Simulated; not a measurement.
Computed results, one entry a study.

### AlBP2 (built on the sites of a database entry of BP): from the cell to its phonons

The structure is trigonal, space group P3m1 (No. 156). The conventional cell has a = 3.487 Å, b = 3.487 Å, c = 5.990 Å, α = 90.00°, β = 90.00°, γ = 120.00°. Al has 4 P at 2.26 to 2.37 Å nearest. B has 4 P at 1.98 to 2.10 Å nearest. Nearest to P lie 3 B at 2.10 Å and 1 Al at 2.37 Å. P has 1 B at 1.98 Å and 3 Al at 2.26 Å nearest. Farther neighbours are not listed.

```xyz
4
Lattice="3.4872 0.0000 0.0000 -1.7436 3.0200 0.0000 0.0000 0.0000 5.9898" Properties=species:S:1:pos:R:3 pbc="T T T"
Al    1.7436    1.0067    3.0359
B     0.0000    2.0133    0.0297
P     1.7436    1.0067    5.4098
P     0.0000    2.0133    2.0068
```

| Property | Result |
| --- | --- |
| method | DFT PBEsol, scalar-relativistic, plane waves, norm-conserving pseudopotentials |
| program | unnamed code |
| settings of one run | cutoff 1034.03 eV, 12×12×6 k-mesh, 2×2×1 q-mesh, fixed occupations |
| cost | 5 runs, 16 min in all on 4 threads of Arm Neoverse N1, shared host (the runs of this entry) |
| notes | The structure was built from a prototype and need not be the compound’s stable phase. The program’s warnings: phonon interpolation lacks quadrupole term. The q mesh is too sparse to interpolate, so only the solved wavevectors are given. The program warns that the interpolation holds no quadrupole term, so branches close to Γ can be off in this crystal. The starting cell was built on a prototype and not taken from a measurement, so the phase need not exist. With the macroscopic field of the longitudinal modes the top of the zone-centre spectrum lies at 703 cm⁻¹, against 695 cm⁻¹ without it. With the field response the log warns that the k mesh is coarse for the force constants too, so the frequencies may not be converged. These are harmonic frequencies at zero temperature: anharmonic shifts, linewidths and thermal expansion are left out. |
| space group after relaxation (within 0.01 Å) | P3m1 |
| volume per atom | 15.8 Å³ |
| gap on the k-mesh | 0.315 eV |
| highest optical mode at the zone centre (no LO-TO term) | 695 cm⁻¹ |
| top of the zone-centre spectrum with the field | 703 cm⁻¹ |
| lowest optical zone-centre mode | 120 cm⁻¹ |
| mean high-frequency dielectric constant | 10.1 |
| mean static dielectric constant | 11.1 |
| largest Born charge (third of the trace) | 1.95 e |
| lowest mode on the q mesh (acoustic modes at Γ apart) | 78.1 cm⁻¹ |
| imaginary modes on the 2×2×1 q mesh | none |

The structure is a minimum as far as tested: no mode is imaginary at the 2 irreducible wavevectors of the 2×2×1 mesh, and the softest away from the acoustic zeros lies at 78 cm⁻¹. Without the field, the optical modes at Γ span 120 to 695 cm⁻¹.

[Logs are printed without paths, hosts, clocks, repeated set-up lines and the standing remarks that a program may print on its own settings, such as how far it seeks lower states.]

[Hosts, paths, dates, database ids (printed as entryN), source tags and the programs' standing remarks are cut or masked in the printed files.]
